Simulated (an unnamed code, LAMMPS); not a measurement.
# How settings change the result for liquid Al34Mg23Si43 (at. %) at 1700 K (115 atoms), part 2 of 3

One fixed geometry of liquid Al34Mg23Si43 (at. %) at 1700 K (115 atoms) is solved on a ladder of settings. A setting counts as converged where the r.m.s. difference of forces stays under 1 % of the r.m.s. force.

unnamed code; Kohn-Sham DFT, PBE, PAW (set soft_2), plane waves.

The cell: 39 Al, 26 Mg and 50 Si. The starting topology of bonds comes from the classical model. Only the Γ point is sampled in the main run, in a cell whose shortest periodic width is 14 Å.

So far. Step 4 (K-mesh 2×2×2): Forces differ from the reference by 100 meV/Å r.m.s., 13 % of their size, far over a tolerance of 1 %; the energy by +7.0 meV/atom and the pressure by +0.042 GPa. It took 3.9 min and 11 cycles; the reference's time can't be set against it, since the two runs asked for unlike analyses. This is the tighter run, so the reference isn't converged in this setting (nor is this run shown to be).

### 5. Cutoff 200 eV

The basis is cut, and this run measures the price in accuracy. It goes from 420 to 200 eV.

Input file input.yaml:

```yaml
crystal:
  lattice:
    - [14.31939, 0.0, 0.0]
    - [0.0, 14.31939, 0.0]
    - [0.0, 0.0, 14.31939]
  atoms:
    [... the 115 atom lines of step 3 ...]
kpoints:
  mp_grid: { grid: [1, 1, 1] }
hamiltonian:
  xc: pbe
scf:
  occupations: { method: fermi_dirac, width: 0.025 }
output:
  forces: true
  stress: true
  populations: true
  dos:
    method: { smearing: { sigma: 0.08 } }
    de: 0.1
    projected: { site_lists: { Al: [Al], Mg: [Mg], Si: [Si] } }
  eigenvalues: true
basis:
  ecutwfc: "200 eV"
```

Started as:

```
$ dft run input.yaml --threads 8 --pin off --max-ram 15872MiB --backend cpu --events-out ev --progress --plain --runs-dir out
```

Numbers of over 12 decimals in the logs are rounded to 6 here.

The program printed:

```text
Warning: basis.ecutwfc = 200 eV is below the records' recommended 420 eV, and the density's cutoff is lower with it unless basis.ecutrho_ratio is high enough to keep the records' density cutoff: compare with a run at a higher cutoff
[...]
Crystal: 115 atoms, lattice volume = 2936.118 Å³
Basis set: ecut = 200 eV, 18853 PW (Γ), exchange–correlation on 144×144×144 points (8 copies of the dense FFT grid, shifted against one another)
Bands: 404, of which v1, the nominal top of the filled ones, is band 289 counted from 1 (288 counted from 0)
Symmetry: 1 space group operations
[...]
k-points: 1
[...]
SCF iter   1: F=—  HF=-102643.185723 eV  |F-HF|=—  |Δ(HF+E_count)|=         —  Δρ=1.16e-2  dr2=3.73e0  ethr=1.77e-3  ⟨swp⟩=7.0  Hψ=1688  notcnv=0  defer=47
[...]
SCF iter  13: F=-102641.655241 eV  HF=-102641.655241 eV  |F-HF|=4.48e-9  |Δ(HF+E_count)|=   3.56e-8  Δρ=5.78e-7  dr2=2.71e-8  ethr=1.73e-11  ⟨swp⟩=3.0  Hψ=875  notcnv=0
SCF 1 converged in 13 iterations: F = -102641.655241 eV  dr2 = 2.71e-8
[...]
SCF converged after 13 iterations
Free energy (F): -102641.655241 eV
[...]
Internal energy: -102641.509466 eV  (E = F + TS)
E sigma→0 (E₀):  -102641.582354 eV
Entropy (-TS):   -0.145774 eV (-1.268 meV/atom)
Fermi energy:    4.236542 eV
[...]
--- Forces (eV/Å), atoms counted from 1 ---
  atom   1  Al    -0.47906525     0.70368967    -0.25551842
  atom   2  Al     0.21804079    -0.51242073     0.09839508
  atom   3  Al     0.54557804     0.51047628     0.25800704
  atom   4  Al    -0.13862565     0.33450628    -0.03122332
  atom   5  Al     0.09673219     2.11203993     0.40886798
  atom   6  Al    -0.47672320    -0.23122430    -0.22303820
  atom   7  Al    -0.14156454    -0.08573816    -0.11610931
  atom   8  Al    -2.15772754    -0.80628711    -1.53306395
  atom   9  Al    -0.03487328     0.37557596     0.21862852
  atom  10  Al     0.17577446    -0.12964286     0.89380692
  atom  11  Al    -0.33008394    -0.91618874    -2.24103030
  atom  12  Al     0.11645756    -1.05635835     0.11974483
  atom  13  Al     0.01957319    -0.10357361     0.02872936
  atom  14  Al    -1.63823910    -1.30628753    -1.38802405
[...]
atom 114  Si     0.40853012     1.25128508    -0.64481769
  atom 115  Si     0.47948725     0.77740438     0.67748305
  max |Σ_I F_I| component: 3.19e-4 eV/Å
--- Stress (GPa, compression-positive) ---
       -3.255332       0.618744       0.492009
        0.618744      -3.359379       0.235885
        0.492009       0.235885      -2.869978
  P = ⅓ Tr σ = -3.1616 GPa (-31.616 kbar)
--- Band table (eV) ---
[...]
--- Löwdin populations: 115 sites ---
  site symbol       q [e]
     0     Al      3.1159
     1     Al      3.2136
     2     Al      2.8433
[...]
114     Si      4.1897
  spilling = 0.014017 (of n_electrons = 577.000000)
```

Run time: 9.6 s. Hardware: 8 threads of Arm Neoverse V2, shared host; peak memory 1.5 GiB; 70 s of CPU time.

The program notes that the cutoff lies under the one recommended for these potentials.

Forces differ from the reference by 69 meV/Å r.m.s., 9.1 % of their size, far over a tolerance of 1 %; the energy by +527 meV/atom and the pressure by +0.68 GPa. The setting is coarser than the default on purpose.

### 6. Accuracy high

The program's preset is set to high. The cutoff stays at 420 eV, so this doesn't test the plane-wave basis.

input.yaml, the sections that differ from step 5:

```yaml
output:
  forces: true
  stress: true
  populations: intrinsic
  dos:
    method: { smearing: { sigma: 0.15 } }
    de: 0.1
    projected: { site_lists: { Al: [Al], Mg: [Mg], Si: [Si] } }
  eigenvalues: true
accuracy: high
# crystal, kpoints, hamiltonian, scf: as in step 5
# basis: removed
```

The program printed:

```text
[...]
Crystal: 115 atoms, lattice volume = 2936.118 Å³
Basis set: ecut = 420 eV, 57363 PW (Γ), exchange–correlation on 216×216×216 points (8 copies of the dense FFT grid, shifted against one another)
Bands: 404, of which v1, the nominal top of the filled ones, is band 289 counted from 1 (288 counted from 0)
Symmetry: 1 space group operations
[...]
k-points: 1
[...]
SCF iter   1: F=—  HF=-102702.485501 eV  |F-HF|=—  |Δ(HF+E_count)|=         —  Δρ=3.43e-3  dr2=2.27e0  ethr=1.77e-3  ⟨swp⟩=7.0  Hψ=1812  notcnv=0  defer=60
[...]
SCF iter  13: F=—  HF=-102702.268142 eV  |F-HF|=—  |Δ(HF+E_count)|=   5.20e-9  Δρ=1.48e-7  dr2=2.01e-9  ethr=2.42e-12  ⟨swp⟩=2.0  Hψ=466  notcnv=0
SCF iter  14: F=-102702.268142 eV  HF=-102702.268142 eV  |F-HF|=5.82e-11  |Δ(HF+E_count)|=  5.68e-10  Δρ=5.34e-8  dr2=3.13e-10  ethr=1.00e-12  ⟨swp⟩=4.0  Hψ=1050  notcnv=0
SCF 1 converged in 14 iterations: F = -102702.268142 eV  dr2 = 3.13e-10
[...]
SCF converged after 14 iterations
Free energy (F): -102702.268142 eV
[...]
Internal energy: -102702.121399 eV  (E = F + TS)
E sigma→0 (E₀):  -102702.194771 eV
Entropy (-TS):   -0.146743 eV (-1.276 meV/atom)
Fermi energy:    4.183171 eV
[...]
Σ components = -102702.268142   (vs F -102702.268142, Δ=0.00e0)
--- Forces (eV/Å), atoms counted from 1 ---
  atom   1  Al    -0.38590883     0.65036855    -0.28067115
  atom   2  Al     0.23978313    -0.47917649     0.12163669
  atom   3  Al     0.53953781     0.41222693     0.27180380
  atom   4  Al    -0.10947433     0.31096363     0.07064746
[...]
atom 115  Si     0.41623427     0.64903717     0.56386916
  max |Σ_I F_I| component: 4.36e-6 eV/Å
--- Stress (GPa, compression-positive) ---
       -3.890333       0.574429       0.476966
        0.574429      -4.000360       0.182278
        0.476966       0.182278      -3.626005
  P = ⅓ Tr σ = -3.8389 GPa (-38.389 kbar)
--- Band table (eV) ---
[...]
--- intrinsic populations: 115 sites ---
  site symbol       q [e]
     0     Al      3.1873
     1     Al      3.2924
     2     Al      2.9124
[...]
114     Si      4.2687
  spilling = -0.000000 (of n_electrons = 577.000000)
```

It took 26 s on 8 threads; peak memory 3.7 GiB; 3.3 min of CPU time.

Forces differ from the reference by 0.005 meV/Å r.m.s., 7.0e-4 % of their size, well within a tolerance of 1 %.

### 7. JTH PAW set (900 eV)

The potentials are swapped, which tests an error that a higher cutoff doesn't remove. Both sets freeze the same number of core electrons. Besides, the cutoff goes from 420 to 900 eV.

This step: Kohn-Sham DFT, PBE, PAW (jth set), plane waves (unnamed code).

input.yaml, the sections that differ from step 6:

```yaml
hamiltonian:
  xc: pbe
  pseudopotentials: { kind: paw, source: jth }
output:
  forces: true
  stress: true
  populations: true
  dos:
    method: { smearing: { sigma: 0.1 } }
    de: 0.1
    projected: { site_lists: { Al: [Al], Mg: [Mg], Si: [Si] } }
  eigenvalues: true
# crystal, kpoints, scf: as in step 6
# accuracy: removed
```

The program printed:

```text
Warning: <dir> the checks of this Al dataset prove no rule for summing its radial tables, as where they were carried onto another mesh than they were made on, and Gregory's rule is taken, under which a leading mesh point left out moves its sums only by what lay on the interval it spanned. [...]
Warning: <dir> the checks of this Mg dataset prove no rule for summing its radial tables, as where they were carried onto another mesh than they were made on, and Gregory's rule is taken, under which a leading mesh point left out moves its sums only by what lay on the interval it spanned. [...]
Warning: <dir> the checks of this Si dataset prove no rule for summing its radial tables, as where they were carried onto another mesh than they were made on, and Gregory's rule is taken, under which a leading mesh point left out moves its sums only by what lay on the interval it spanned. [...]
[...]
Crystal: 115 atoms, lattice volume = 2936.118 Å³
Basis set: ecut = 900 eV, 180083 PW (Γ), exchange–correlation on 360×360×360 points (8 copies of the dense FFT grid, shifted against one another)
Bands: 404, of which v1, the nominal top of the filled ones, is band 289 counted from 1 (288 counted from 0)
Symmetry: 1 space group operations
[...]
k-points: 1
[...]
SCF iter   1: F=—  HF=-102713.820937 eV  |F-HF|=—  |Δ(HF+E_count)|=         —  Δρ=2.73e-2  dr2=1.89e2  ethr=3.10e-3  ⟨swp⟩=8.0  Hψ=2318  notcnv=0  defer=13
[...]
SCF iter  13: F=—  HF=-102696.729393 eV  |F-HF|=—  |Δ(HF+E_count)|=   2.42e-7  Δρ=1.09e-6  dr2=2.27e-7  ethr=1.79e-10  ⟨swp⟩=3.0  Hψ=620  notcnv=0  defer=82
SCF iter  14: F=-102696.729393 eV  HF=-102696.729393 eV  |F-HF|=9.30e-9  |Δ(HF+E_count)|=   4.52e-8  Δρ=5.11e-7  dr2=3.83e-8  ethr=1.73e-11  ⟨swp⟩=22.0  Hψ=3220  notcnv=0
SCF 1 converged in 14 iterations: F = -102696.729393 eV  dr2 = 3.83e-8
[...]
SCF converged after 14 iterations
Free energy (F): -102696.729393 eV
[...]
Internal energy: -102696.582480 eV  (E = F + TS)
E sigma→0 (E₀):  -102696.655937 eV
Entropy (-TS):   -0.146912 eV (-1.277 meV/atom)
Fermi energy:    4.334331 eV
[...]
Σ components = -102696.729393   (vs F -102696.729393, Δ=0.00e0)
--- Forces (eV/Å), atoms counted from 1 ---
  atom   1  Al    -0.38709793     0.65451709    -0.28241729
  atom   2  Al     0.24068106    -0.48033699     0.12228503
  atom   3  Al     0.53876336     0.41501860     0.27227895
  atom   4  Al    -0.10844070     0.31099981     0.07398684
[...]
atom 115  Si     0.41540654     0.64766825     0.56355542
  max |Σ_I F_I| component: 1.67e-5 eV/Å
--- Stress (GPa, compression-positive) ---
       -3.889866       0.572344       0.477321
        0.572344      -4.001258       0.182163
        0.477321       0.182163      -3.630059
  P = ⅓ Tr σ = -3.8404 GPa (-38.404 kbar)
--- Band table (eV) ---
[...]
--- Löwdin populations: 115 sites ---
  site symbol       q [e]
     0     Al      2.9292
     1     Al      3.0113
     2     Al      2.8783
[...]
114     Si      3.9272
  spilling = 0.006666 (of n_electrons = 577.000000)
```

The job ended after 76 s (8 threads; peak memory 13 GiB; 9.7 min of CPU time).

Notices of the run: radial quadrature taken.

Keys that differ from the reference: hamiltonian.pseudopotentials.kind = "paw" and hamiltonian.pseudopotentials.source = "jth".

Forces differ from the reference by 2.6 meV/Å r.m.s., 0.35 % of their size. It took 76 s and 14 cycles; the reference's time can't be set against it, since the two runs asked for unlike analyses.

### 8. What each setting buys

Differences are against the plane-wave reference (Kohn-Sham DFT, PBE, PAW (set soft_2), plane waves), whose r.m.s. force component is 0.753 eV/Å. Energies are set beside the reference only for runs with its functional, potentials and electron count. The program adds a Pulay correction for the finite basis to its stress, so pressure follows the cutoff otherwise than in a code without one. Times are for 8 threads of Arm Neoverse V2, shared host. The reference's time includes grids, which some other runs skip.

| run | Δ force, r.m.s. (meV/Å) | share of r.m.s. force (%) | Δ energy (meV/atom) | Δ pressure (GPa) | cycles | time | host memory (GiB) |
| --- | --- | --- | --- | --- | --- | --- | --- |
| reference | - | - | - | - | 11 | 22 s | 3.4 |
| k-mesh 2×2×2 | 100 | 13.3 | 7.02 | 0.0419 | 11 | 3.9 min | 11 |
| cutoff 200 eV | 68.8 | 9.13 | 527 | 0.677 | 13 | 9.6 s | 1.5 |
| accuracy high | 0.005 | 7.0e-4 | 0 | 0 | 14 | 26 s | 3.7 |
| JTH PAW set (900 eV) | 2.61 | 0.346 | - | -0.0015 | 14 | 76 s | 13 |

### 9. The reference in detail

With the settings judged, the reference run is read for its physics.

Length of the force by element:

| element | coordination | atoms | mean length of the force (eV/Å) | spread | least | most |
| --- | --- | --- | --- | --- | --- | --- |
| Al | all | 39 | 1.22 | 0.872 | 0.122 | 4.29 |
| Mg | all | 26 | 0.979 | 0.679 | 0.149 | 2.66 |
| Si | all | 50 | 1.02 | 0.613 | 0.153 | 3.28 |

Löwdin charges by element (they lack the spilled electrons, 0.065 e an atom on average):

| element | coordination | atoms | mean charge (e) | spread | least | most |
| --- | --- | --- | --- | --- | --- | --- |
| Al | all | 39 | -0.137 | 0.227 | -0.66 | 0.165 |
| Mg | all | 26 | 1.22 | 0.143 | 0.850 | 1.41 |
| Si | all | 50 | -0.376 | 0.286 | -1.31 | 0.0297 |

States in the cell by windows of 0.5 eV, zero at the Fermi level; the larger projections on atomic orbitals stand beside the total:

| from (eV) | to (eV) | total | Si p | Al p | Si s | Al s | Mg s |
| --- | --- | --- | --- | --- | --- | --- | --- |
| -10 | -9.5 | 7.6 | 1.0 | 1.4 | 4.2 | 0.8 | 0.2 |
| -9.5 | -9 | 8.1 | 1.2 | 1.0 | 4.6 | 0.7 | 0.4 |
| -9 | -8.5 | 11.2 | 1.6 | 1.8 | 5.9 | 1.5 | 0.4 |
| -8.5 | -8 | 11.4 | 1.8 | 1.7 | 6.3 | 1.2 | 0.4 |
| -8 | -7.5 | 11.6 | 1.9 | 1.9 | 6.2 | 1.1 | 0.4 |
| -7.5 | -7 | 13.0 | 2.5 | 1.9 | 6.5 | 1.5 | 0.5 |
| -7 | -6.5 | 11.1 | 2.5 | 1.6 | 5.3 | 1.4 | 0.3 |
| -6.5 | -6 | 14.3 | 3.6 | 2.0 | 5.7 | 2.3 | 0.6 |
| -6 | -5.5 | 15.0 | 4.2 | 2.4 | 4.7 | 3.0 | 0.7 |
| -5.5 | -5 | 14.6 | 4.2 | 2.6 | 3.4 | 3.5 | 0.8 |
| -5 | -4.5 | 12.9 | 4.3 | 2.4 | 1.9 | 3.4 | 0.7 |
| -4.5 | -4 | 18.3 | 6.8 | 3.4 | 2.4 | 4.3 | 1.2 |
| -4 | -3.5 | 19.4 | 9.3 | 3.6 | 1.8 | 3.1 | 1.4 |
| -3.5 | -3 | 23.1 | 11.5 | 5.1 | 1.8 | 2.7 | 1.7 |
| -3 | -2.5 | 24.9 | 13.1 | 5.9 | 1.6 | 2.2 | 1.7 |
| -2.5 | -2 | 29.5 | 15.5 | 7.2 | 2.0 | 2.3 | 1.8 |
| -2 | -1.5 | 28.0 | 14.6 | 6.9 | 1.9 | 2.3 | 1.4 |
| -1.5 | -1 | 28.1 | 14.3 | 7.2 | 1.8 | 2.0 | 1.9 |
| -1 | -0.5 | 28.5 | 13.7 | 7.1 | 1.8 | 2.6 | 2.0 |
| -0.5 | 0 | 28.9 | 13.1 | 8.0 | 1.7 | 2.6 | 1.7 |
| 0 | 0.5 | 31.4 | 14.0 | 8.6 | 1.8 | 2.8 | 1.8 |
| 0.5 | 1 | 29.5 | 12.0 | 8.6 | 1.7 | 2.3 | 2.1 |
| 1 | 1.5 | 33.3 | 12.9 | 9.2 | 1.9 | 2.6 | 2.2 |
| 1.5 | 2 | 28.3 | 10.5 | 7.8 | 1.4 | 1.9 | 1.9 |
| 2 | 2.5 | 35.9 | 11.9 | 10.2 | 1.8 | 2.6 | 2.5 |
| 2.5 | 3 | 32.6 | 9.9 | 9.3 | 1.3 | 2.0 | 2.3 |

Between -26 and -10 eV lie 10 more states.

The stored curve holds about 370 of the 577 electrons; the rest, give or take the few that broadening carries across the Fermi level, lie in deeper levels below its range.

The levels nearest the highest filled one (over half full), pooled over k-points and spins:

| level less the highest filled one (eV) | occupation |
| --- | --- |
| -0.167 | 2.00 |
| -0.108 | 1.98 |
| -0.07 | 1.90 |
| -0.0362 | 1.66 |
| -0.0201 | 1.43 |
| 0 | 1.06 |
| 0.0086 | 0.888 |
| 0.0832 | 0.078 |
| 0.130 | 0.012 |
| 0.172 | 0.002 |
| 0.178 | 0.002 |
| 0.216 | 0 |

(Continued in part 3 of 3.)

[Logs are printed without paths, hosts, clocks, repeated set-up lines and the standing remarks that a program may print on its own settings, such as how far it seeks lower states.]

[Hosts, paths, dates, database ids (printed as entryN), source tags and the programs' standing remarks are cut or masked in the printed files.]
